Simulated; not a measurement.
Entries from a set of simulations; values are calculated unless marked as measured.

**AsAu3 (model cell, started as BiF3 type): from the cell to its phonons**

It takes space group Fm-3m (No. 225, cubic). The conventional cell has a = 6.547 Å, b = 6.547 Å, c = 6.547 Å, α = 90.00°, β = 90.00°, γ = 90.00°. As has 14 Au at 2.83 to 3.27 Å nearest. Au has 4 Au at 2.83 Å and 4 As at 2.83 Å nearest. Au has 8 Au at 2.83 Å and 6 As at 3.27 Å nearest. Farther neighbours are not listed.

* method: DFT PBEsol, scalar-relativistic, plane waves, norm-conserving pseudopotentials
* program: unnamed code
* settings of one run: cutoff 1142.88 eV, 10×10×10 k-mesh, Methfessel-Paxton occupations, smearing width 0.15 eV
* cost: 4 runs, 5.8 min in all on 4 threads of Arm Neoverse V2, shared host (the runs of this entry)
* notes: The structure was built from a prototype and need not be the compound’s stable phase. With no gap, or one that is small against the smearing, the frequencies hang on the k mesh and the smearing, most of all near Kohn anomalies. Spin-orbit coupling is left out, which can matter for the heavy elements here. The starting cell was built on a prototype and not taken from a measurement, so the phase need not exist. These are harmonic frequencies at zero temperature: anharmonic shifts, linewidths and thermal expansion are left out.
* space group after relaxation (within 0.01 Å): Fm-3m
* volume per atom: 17.5 Å³
* electronic character: no gap on this mesh
* highest optical mode at the zone centre (no LO-TO term): 108 cm⁻¹
* lowest optical zone-centre mode: -64.4 cm⁻¹
* imaginary modes at Γ (the only wavevector solved): yes

A zone-centre mode is imaginary (64.4i cm⁻¹), so this structure is not a minimum of the energy. The optical modes at Γ span -64 to 108 cm⁻¹ (negative means imaginary).

[Hosts, paths, dates, database ids (printed as entryN), source tags and the programs' standing remarks are cut or masked in the printed files.]
